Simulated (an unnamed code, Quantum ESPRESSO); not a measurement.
# Quantum ESPRESSO and the unnamed code on the carriers of Rb3SeF (invented, antiperovskite type), part 2 of 4

Wanted: the same band-edge quantities of Rb3SeF (invented, antiperovskite type) from two programs at one cell.

Quantum ESPRESSO 7.5 and the unnamed code; DFT PBEsol, scalar-relativistic, plane waves, GBRV ultrasoft pseudopotentials (the session's first sound run).

So far. Step 2 (Ground state, Quantum ESPRESSO): At this level the gap is 1.59 eV on the k-mesh of the self-consistent run, which can miss the band edges.

### Step 3. Bands over the whole zone, Quantum ESPRESSO

A mesh of 8×8×8 points at fixed density shows where the extrema lie and feeds the interpolation.

The input, nscf.in:

```
 &control
  verbosity = 'high'
    calculation='nscf',
    prefix='x',
    outdir='./tmp',
    pseudo_dir='./pseudo',
 /
 &system
  nbnd = 31
    ibrav=0,
    nat=5,
    ntyp=3,
    ecutwfc=45.0,
    ecutrho=270.0,
    occupations='fixed',
 /
 &electrons
  diago_full_acc = .true.
  diago_thr_init = 1.0d-9
    conv_thr=1.0d-12,
    mixing_beta=0.7,
    electron_maxstep=100,
 /
ATOMIC_SPECIES
 F      18.9984  F.upf
 Se     78.9710  Se.upf
 Rb     85.4678  Rb.upf
CELL_PARAMETERS angstrom
     6.402488798    0.000000000    0.000000000
     0.000000000    6.402488798    0.000000000
     0.000000000    0.000000000    6.402488798
ATOMIC_POSITIONS crystal
 F      0.000000000   0.000000000   0.000000000
 Se     0.500000000   0.500000000   0.500000000
 Rb     0.500000000   0.500000000   0.000000000
 Rb     0.500000000   0.000000000   0.500000000
 Rb     0.000000000   0.500000000   0.500000000
K_POINTS automatic
 8 8 8 0 0 0
```

Started as:

```sh
$ OMP_NUM_THREADS=1 mpirun -n 4 pw.x -nk 4 -in nscf.in > nscf.out
```

The program printed:

```text
[banner, memory and clock lines left out]
Program PWSCF v.7.5

     Atomic positions and unit cell read from directory:
     ./tmp/x.save/

     Message from routine setup:
     using ibrav=0 with symmetry is DISCOURAGED, use correct ibrav instead

     G-vector sticks info

     bravais-lattice index     =            0
     lattice parameter (alat)  =      12.0990  a.u.
     unit-cell volume          =    1771.1000 (a.u.)^3
     number of atoms/cell      =            5
     number of atomic types    =            3
     number of electrons       =        40.00
     number of Kohn-Sham states=           31
     kinetic-energy cutoff     =      45.0000  Ry
     charge density cutoff     =     270.0000  Ry
     Exchange-correlation= SLA  PW   PSX  PSC
                           (   1   4  10   8   0   0   0)

     celldm(1)=  12.098950  celldm(2)=   0.000000  celldm(3)=   0.000000
     celldm(4)=   0.000000  celldm(5)=   0.000000  celldm(6)=   0.000000

     crystal axes: (cart. coord. in units of alat)
               a(1) = (   1.000000   0.000000   0.000000 )
               a(2) = (   0.000000   1.000000   0.000000 )
               a(3) = (   0.000000   0.000000   1.000000 )

     reciprocal axes: (cart. coord. in units 2 pi/alat)
               b(1) = (  1.000000  0.000000  0.000000 )
               b(2) = (  0.000000  1.000000  0.000000 )
               b(3) = (  0.000000  0.000000  1.000000 )

     PseudoPot. # 1 for F  read from file:
     ./pseudo/F.upf
     Pseudo is Ultrasoft, Zval =  7.0
     Using radial grid of  799 points,  4 beta functions with:
                l(1) =   0
                l(2) =   0
                l(3) =   1
                l(4) =   1
     Q(r) pseudized with  8 coefficients,  rinner =    0.950   0.950   0.950

     PseudoPot. # 2 for Se read from file:
     ./pseudo/Se.upf
     Pseudo is Ultrasoft + core correction, Zval =  6.0
     Using radial grid of  877 points,  6 beta functions with:
                l(1) =   0
                l(2) =   0
                l(3) =   1
                l(4) =   1
                l(5) =   2
                l(6) =   2
     Q(r) pseudized with  8 coefficients,  rinner =    1.300   1.300   1.300
                                                       1.300   1.300

     PseudoPot. # 3 for Rb read from file:
     ./pseudo/Rb.upf
     Pseudo is Ultrasoft + core correction, Zval =  9.0
     Using radial grid of  881 points,  6 beta functions with:
                l(1) =   0
                l(2) =   0
                l(3) =   1
                l(4) =   1
                l(5) =   2
                l(6) =   2
     Q(r) pseudized with  8 coefficients,  rinner =    1.900   1.900   1.900
                                                       1.900   1.900

     atomic species   valence    mass     pseudopotential
     F                 7.00    18.99840     F ( 1.00)
     Se                6.00    78.97100     Se( 1.00)
     Rb                9.00    85.46780     Rb( 1.00)

     48 Sym. Ops., with inversion, found

   Cartesian axes

     site n.     atom                  positions (alat units)
         1        F      tau(   1) = (   0.0000000   0.0000000   0.0000000  )
         2        Se     tau(   2) = (   0.5000000   0.5000000   0.5000000  )
         3        Rb     tau(   3) = (   0.5000000   0.5000000   0.0000000  )
         4        Rb     tau(   4) = (   0.5000000   0.0000000   0.5000000  )
         5        Rb     tau(   5) = (   0.0000000   0.5000000   0.5000000  )

   Crystallographic axes

     site n.     atom                  positions (cryst. coord.)
         1        F      tau(   1) = (  0.0000000  0.0000000  0.0000000  )
         2        Se     tau(   2) = (  0.5000000  0.5000000  0.5000000  )
         3        Rb     tau(   3) = (  0.5000000  0.5000000  0.0000000  )
         4        Rb     tau(   4) = (  0.5000000  0.0000000  0.5000000  )
         5        Rb     tau(   5) = (  0.0000000  0.5000000  0.5000000  )

     number of k points=    35
                       cart. coord. in units 2pi/alat
        k(    1) = (   0.0000000   0.0000000   0.0000000), wk =   0.0039062
        k(    2) = (   0.0000000   0.0000000   0.1250000), wk =   0.0234375
        k(    3) = (   0.0000000   0.0000000   0.2500000), wk =   0.0234375
        k(    4) = (   0.0000000   0.0000000   0.3750000), wk =   0.0234375
        k(    5) = (   0.0000000   0.0000000  -0.5000000), wk =   0.0117188
        k(    6) = (   0.0000000   0.1250000   0.1250000), wk =   0.0468750
        [...]

                       cryst. coord.
        k(    1) = (   0.0000000   0.0000000   0.0000000), wk =   0.0039062
        k(    2) = (   0.0000000   0.0000000   0.1250000), wk =   0.0234375
        k(    3) = (   0.0000000   0.0000000   0.2500000), wk =   0.0234375
        k(    4) = (   0.0000000   0.0000000   0.3750000), wk =   0.0234375
        k(    5) = (   0.0000000   0.0000000  -0.5000000), wk =   0.0117188
        k(    6) = (   0.0000000   0.1250000   0.1250000), wk =   0.0468750
        [...]

     Dense  grid:   132931 G-vectors     FFT dimensions: (  64,  64,  64)

     Smooth grid:    72455 G-vectors     FFT dimensions: (  54,  54,  54)

     The potential is recalculated from file :
     ./tmp/x.save/charge-density

     negative rho (up, down):  2.130E-01 0.000E+00
     Starting wfcs are   38 randomized atomic wfcs

     Band Structure Calculation
     Davidson diagonalization with overlap

     Computing kpt #:     1  of     9 on this pool

     Computing kpt #:     2  of     9 on this pool

     Computing kpt #:     3  of     9 on this pool

     Computing kpt #:     4  of     9 on this pool

     Computing kpt #:     5  of     9 on this pool

     Computing kpt #:     6  of     9 on this pool

     Computing kpt #:     7  of     9 on this pool

     Computing kpt #:     8  of     9 on this pool

     Computing kpt #:     9  of     9 on this pool

     ethr =  1.00E-09,  avg # of iterations = 43.1

     End of band structure calculation

          k = 0.0000 0.0000 0.0000 (  9045 PWs)   bands (ev):

   -25.7587 -25.7389 -25.7389 -17.8123 -10.0028 -10.0028 -10.0028  -9.9174
    -9.9174  -9.9174  -9.7495  -9.7495  -9.7495  -9.4124   0.3745   0.3745
     0.3745   1.0012   1.0012   1.0012   2.5936   4.8890   4.8890   5.1957
     5.1957   5.1957   7.3093   7.3093   7.3093   7.8066   7.9913

          k = 0.0000 0.0000 0.1250 (  8998 PWs)   bands (ev):

   -25.7580 -25.7396 -25.7389 -17.8123 -10.0259  -9.9987  -9.9987  -9.9187
    -9.9187  -9.9178  -9.8581  -9.7525  -9.7525  -9.2586   0.3664   0.3745
     0.3745   0.8466   0.9878   0.9878   2.7072   4.8691   4.9711   5.2206
     5.2488   5.2488   6.9762   7.3047   7.3047   7.8738   7.9853

          k = 0.0000 0.0000 0.2500 (  8986 PWs)   bands (ev):

   -25.7562 -25.7414 -25.7389 -17.8123 -10.1289  -9.9877  -9.9877  -9.9351
    -9.9225  -9.9225  -9.9188  -9.7599  -9.7599  -9.0241   0.3463   0.3746
     0.3746   0.5210   0.9562   0.9562   2.9901   4.7193   5.2098   5.2856
     5.3780   5.3780   6.6522   7.3208   7.3208   7.6165   7.8554

          k = 0.0000 0.0000 0.3750 (  9018 PWs)   bands (ev):

   -25.7536 -25.7438 -25.7389 -17.8123 -10.2357  -9.9739  -9.9739  -9.9508
    -9.9288  -9.9288  -9.9198  -9.7676  -9.7676  -8.8451   0.2273   0.3357
     0.3747   0.3747   0.9254   0.9254   3.3735   4.3671   5.3596   5.5080
     5.5080   5.5659   6.5490   7.1855   7.3807   7.3946   7.3946

     [... levels at further points cut ...]
          k =-0.5000-0.5000-0.5000 (  9104 PWs)   bands (ev):

   -25.7453 -25.7453 -25.7453 -17.8122 -10.7810 -10.0103 -10.0103 -10.0103
    -9.8593  -9.8593  -9.8593  -9.6726  -9.6726  -8.2088  -0.0136  -0.0136
    -0.0136   0.3606   0.3606   0.3606   5.0089   5.5077   5.5077   5.5077
     5.5445   5.5445   5.5445   6.9595   6.9595   6.9595   7.5191

     highest occupied, lowest unoccupied level (ev):     1.0012    2.5936

     XML data file, pseudopotentials, collected wavefunctions
```

Hardware: 4 MPI ranks of Arm Neoverse V2, shared host.

Numbers from this step:

```
gap on the band mesh : 1.592 eV
```

### Step 4. Effective masses, Quantum ESPRESSO

The curvature is taken from levels at small steps around each extremum, in 13 directions and at two step lengths.

bands.in, as its differences from nscf.in of step 3:

```diff
@@ -2,3 +2,3 @@
   verbosity = 'high'
-    calculation='nscf',
+    calculation='bands',
     prefix='x',
@@ -37,3 +37,12 @@
  Rb     0.000000000   0.500000000   0.500000000
-K_POINTS automatic
- 8 8 8 0 0 0
+K_POINTS crystal
+ 106
+   0.000000000  0.000000000  0.000000000 1
+   0.008151902  0.000000000  0.000000000 1
+   0.000000000  0.008151902  0.000000000 1
+   0.000000000  0.000000000  0.008151902 1
+   0.005764265  0.005764265  0.000000000 1
+   0.005764265 -0.005764265  0.000000000 1
+   0.005764265  0.000000000  0.005764265 1
+   0.005764265  0.000000000 -0.005764265 1
+      [... 98 more points cut here ...]
```

Started as:

```sh
$ OMP_NUM_THREADS=1 mpirun -n 4 pw.x -nk 4 -in bands.in > bands.out
```

The program printed:

```text
[banner, memory and clock lines left out]
Program PWSCF v.7.5

     Atomic positions and unit cell read from directory:
     ./tmp/x.save/

     Message from routine setup:
     using ibrav=0 with symmetry is DISCOURAGED, use correct ibrav instead

     G-vector sticks info

     bravais-lattice index     =            0
     lattice parameter (alat)  =      12.0990  a.u.
     unit-cell volume          =    1771.1000 (a.u.)^3
     number of atoms/cell      =            5
     number of atomic types    =            3
     number of electrons       =        40.00
     number of Kohn-Sham states=           31
     kinetic-energy cutoff     =      45.0000  Ry
     charge density cutoff     =     270.0000  Ry
     Exchange-correlation= SLA  PW   PSX  PSC
                           (   1   4  10   8   0   0   0)

     celldm(1)=  12.098950  celldm(2)=   0.000000  celldm(3)=   0.000000
     celldm(4)=   0.000000  celldm(5)=   0.000000  celldm(6)=   0.000000

     crystal axes: (cart. coord. in units of alat)
               a(1) = (   1.000000   0.000000   0.000000 )
               a(2) = (   0.000000   1.000000   0.000000 )
               a(3) = (   0.000000   0.000000   1.000000 )

     reciprocal axes: (cart. coord. in units 2 pi/alat)
               b(1) = (  1.000000  0.000000  0.000000 )
               b(2) = (  0.000000  1.000000  0.000000 )
               b(3) = (  0.000000  0.000000  1.000000 )

     PseudoPot. # 1 for F  read from file:
     ./pseudo/F.upf
     Pseudo is Ultrasoft, Zval =  7.0
     Using radial grid of  799 points,  4 beta functions with:
                l(1) =   0
                l(2) =   0
                l(3) =   1
                l(4) =   1
     Q(r) pseudized with  8 coefficients,  rinner =    0.950   0.950   0.950

     PseudoPot. # 2 for Se read from file:
     ./pseudo/Se.upf
     Pseudo is Ultrasoft + core correction, Zval =  6.0
     Using radial grid of  877 points,  6 beta functions with:
                l(1) =   0
                l(2) =   0
                l(3) =   1
                l(4) =   1
                l(5) =   2
                l(6) =   2
     Q(r) pseudized with  8 coefficients,  rinner =    1.300   1.300   1.300
                                                       1.300   1.300

     PseudoPot. # 3 for Rb read from file:
     ./pseudo/Rb.upf
     Pseudo is Ultrasoft + core correction, Zval =  9.0
     Using radial grid of  881 points,  6 beta functions with:
                l(1) =   0
                l(2) =   0
                l(3) =   1
                l(4) =   1
                l(5) =   2
                l(6) =   2
     Q(r) pseudized with  8 coefficients,  rinner =    1.900   1.900   1.900
                                                       1.900   1.900

     atomic species   valence    mass     pseudopotential
     F                 7.00    18.99840     F ( 1.00)
     Se                6.00    78.97100     Se( 1.00)
     Rb                9.00    85.46780     Rb( 1.00)

     48 Sym. Ops., with inversion, found

   Cartesian axes

     site n.     atom                  positions (alat units)
         1        F      tau(   1) = (   0.0000000   0.0000000   0.0000000  )
         2        Se     tau(   2) = (   0.5000000   0.5000000   0.5000000  )
         3        Rb     tau(   3) = (   0.5000000   0.5000000   0.0000000  )
         4        Rb     tau(   4) = (   0.5000000   0.0000000   0.5000000  )
         5        Rb     tau(   5) = (   0.0000000   0.5000000   0.5000000  )

   Crystallographic axes

     site n.     atom                  positions (cryst. coord.)
         1        F      tau(   1) = (  0.0000000  0.0000000  0.0000000  )
         2        Se     tau(   2) = (  0.5000000  0.5000000  0.5000000  )
         3        Rb     tau(   3) = (  0.5000000  0.5000000  0.0000000  )
         4        Rb     tau(   4) = (  0.5000000  0.0000000  0.5000000  )
         5        Rb     tau(   5) = (  0.0000000  0.5000000  0.5000000  )

     number of k points=   106
                       cart. coord. in units 2pi/alat
        k(    1) = (   0.0000000   0.0000000   0.0000000), wk =   0.0188679
        k(    2) = (   0.0081519   0.0000000   0.0000000), wk =   0.0188679
        k(    3) = (   0.0000000   0.0081519   0.0000000), wk =   0.0188679
        k(    4) = (   0.0000000   0.0000000   0.0081519), wk =   0.0188679
        k(    5) = (   0.0057643   0.0057643   0.0000000), wk =   0.0188679
        k(    6) = (   0.0057643  -0.0057643   0.0000000), wk =   0.0188679
        [...]

                       cryst. coord.
        k(    1) = (   0.0000000   0.0000000   0.0000000), wk =   0.0188679
        k(    2) = (   0.0081519   0.0000000   0.0000000), wk =   0.0188679
        k(    3) = (   0.0000000   0.0081519   0.0000000), wk =   0.0188679
        k(    4) = (   0.0000000   0.0000000   0.0081519), wk =   0.0188679
        k(    5) = (   0.0057643   0.0057643   0.0000000), wk =   0.0188679
        k(    6) = (   0.0057643  -0.0057643   0.0000000), wk =   0.0188679
        [...]

     Dense  grid:   132931 G-vectors     FFT dimensions: (  64,  64,  64)

     Smooth grid:    72455 G-vectors     FFT dimensions: (  54,  54,  54)

     The potential is recalculated from file :
     ./tmp/x.save/charge-density

     negative rho (up, down):  2.130E-01 0.000E+00
     Starting wfcs are   38 randomized atomic wfcs

     Band Structure Calculation
     Davidson diagonalization with overlap

     Computing kpt #:     1  of    27 on this pool

     Computing kpt #:     2  of    27 on this pool

     Computing kpt #:     3  of    27 on this pool

     Computing kpt #:     4  of    27 on this pool

     Computing kpt #:     5  of    27 on this pool

     Computing kpt #:     6  of    27 on this pool

     Computing kpt #:     7  of    27 on this pool

     Computing kpt #:     8  of    27 on this pool

     Computing kpt #:     9  of    27 on this pool

     Computing kpt #:    10  of    27 on this pool

     Computing kpt #:    11  of    27 on this pool

     Computing kpt #:    12  of    27 on this pool

     Computing kpt #:    13  of    27 on this pool

     Computing kpt #:    14  of    27 on this pool

     Computing kpt #:    15  of    27 on this pool

     Computing kpt #:    16  of    27 on this pool

[...]
Computing kpt #:    20  of    27 on this pool
     c_bands:  1 eigenvalues not converged

     Computing kpt #:    21  of    27 on this pool

     Computing kpt #:    22  of    27 on this pool

     Computing kpt #:    23  of    27 on this pool

     Computing kpt #:    24  of    27 on this pool

     Computing kpt #:    25  of    27 on this pool
     c_bands:  1 eigenvalues not converged

     Computing kpt #:    26  of    27 on this pool
     c_bands:  1 eigenvalues not converged

     Computing kpt #:    27  of    27 on this pool

     ethr =  1.00E-09,  avg # of iterations = 89.2

     End of band structure calculation

          k = 0.0000 0.0000 0.0000 (  9045 PWs)   bands (ev):

   -25.7587 -25.7389 -25.7389 -17.8123 -10.0028 -10.0028 -10.0028  -9.9174
    -9.9174  -9.9174  -9.7495  -9.7495  -9.7495  -9.4124   0.3745   0.3745
     0.3745   1.0012   1.0012   1.0012   2.5936   4.8890   4.8890   5.1957
     5.1957   5.1957   7.3093   7.3093   7.3093   7.8066   7.9913

          k = 0.0082 0.0000 0.0000 (  9045 PWs)   bands (ev):

   -25.7587 -25.7389 -25.7389 -17.8123 -10.0029 -10.0028 -10.0028  -9.9175
    -9.9175  -9.9175  -9.7503  -9.7495  -9.7495  -9.4114   0.3745   0.3745
     0.3745   1.0005   1.0012   1.0012   2.5941   4.8890   4.8894   5.1958
     5.1960   5.1960   7.3067   7.3093   7.3093   7.8088   7.9907

          k = 0.0000 0.0082 0.0000 (  9045 PWs)   bands (ev):

   -25.7587 -25.7389 -25.7389 -17.8123 -10.0029 -10.0028 -10.0028  -9.9175
    -9.9175  -9.9175  -9.7503  -9.7495  -9.7495  -9.4114   0.3745   0.3745
     0.3745   1.0005   1.0012   1.0012   2.5941   4.8890   4.8894   5.1958
     5.1960   5.1960   7.3067   7.3093   7.3093   7.8088   7.9907

          k = 0.0000 0.0000 0.0082 (  9045 PWs)   bands (ev):

   -25.7587 -25.7389 -25.7389 -17.8123 -10.0029 -10.0028 -10.0028  -9.9175
    -9.9175  -9.9175  -9.7503  -9.7495  -9.7495  -9.4114   0.3745   0.3745
     0.3745   1.0005   1.0012   1.0012   2.5941   4.8890   4.8894   5.1958
     5.1960   5.1960   7.3067   7.3093   7.3093   7.8088   7.9907

     [... levels at further points cut ...]
          k = 0.0176-0.0176-0.0176 (  9045 PWs)   bands (ev):

   -25.7587 -25.7389 -25.7389 -17.8123 -10.0043 -10.0024 -10.0024  -9.9176
    -9.9176  -9.9173  -9.7603  -9.7494  -9.7494  -9.3996   0.3743   0.3743
     0.3743   0.9965   0.9976   0.9976   2.6009   4.8912   4.8912   5.1983
     5.1985   5.1985   7.2816   7.3050   7.3050   7.8356   7.9833

     XML data file, pseudopotentials, collected wavefunctions
```

This step gave:

```yaml
gap: 1.592 eV
least_direct_gap_at_the_extrema: 1.592 eV
```

Principal masses from central differences at 0.008 and 0.03 1/Å; none where several bands meet, where no mass tensor could be fitted or where the gap at the point is too small for a parabola; 0.04 and 0.08 1/Å away from Γ, extrapolated to zero step, since the plane-wave count jumps with k. Band extrema:

```csv
band,point,k1,k2,k3,valleys in the zone,degeneracy,E - E_VBM (eV),direct gap there (eV),m1 (m_e),m2 (m_e),m3 (m_e),DOS mass of one valley (m_e),conductivity mass (m_e),non-parabolicity (1/eV)
conduction,Γ,0,0,0,1,1,1.592,1.592,0.47,0.47,0.47,0.47,0.47,-
valence,Γ,0,0,0,1,3,0,1.592,-,-,-,-,-,-
```

Cartesian directions of the cell. Directional masses, by row:

```csv
band,point,branch from the edge,offset from the edge (eV),m along 100 (m_e),m along 010 (m_e),m along 001 (m_e),m along 110 (m_e),m along 101 (m_e),m along 011 (m_e),m along 111 (m_e)
conduction,Γ,1,0,0.47,0.47,0.47,0.47,0.47,0.47,0.47
valence,Γ,1,0,4.05,4.05,4.05,4.05,4.05,4.05,0.957
valence,Γ,2,0,4.05,4.05,4.05,0.694,0.694,0.694,0.957
valence,Γ,3,0,0.335,0.335,0.335,0.559,0.559,0.559,0.722
```

The refined gap is 1.592 eV, within a few meV of the value on the ground-state mesh. The valence top is threefold here, which spin–orbit coupling would split.

(Continued in part 3 of 4.)

[Launcher and loader lines and one remark on files are left out of these logs.]

[Logs are printed without paths, hosts, clocks, repeated set-up lines and the standing remarks that a program may print on its own settings, such as how far it seeks lower states.]

[Hosts, paths, dates, database ids (printed as entryN), source tags and the programs' standing remarks are cut or masked in the printed files.]
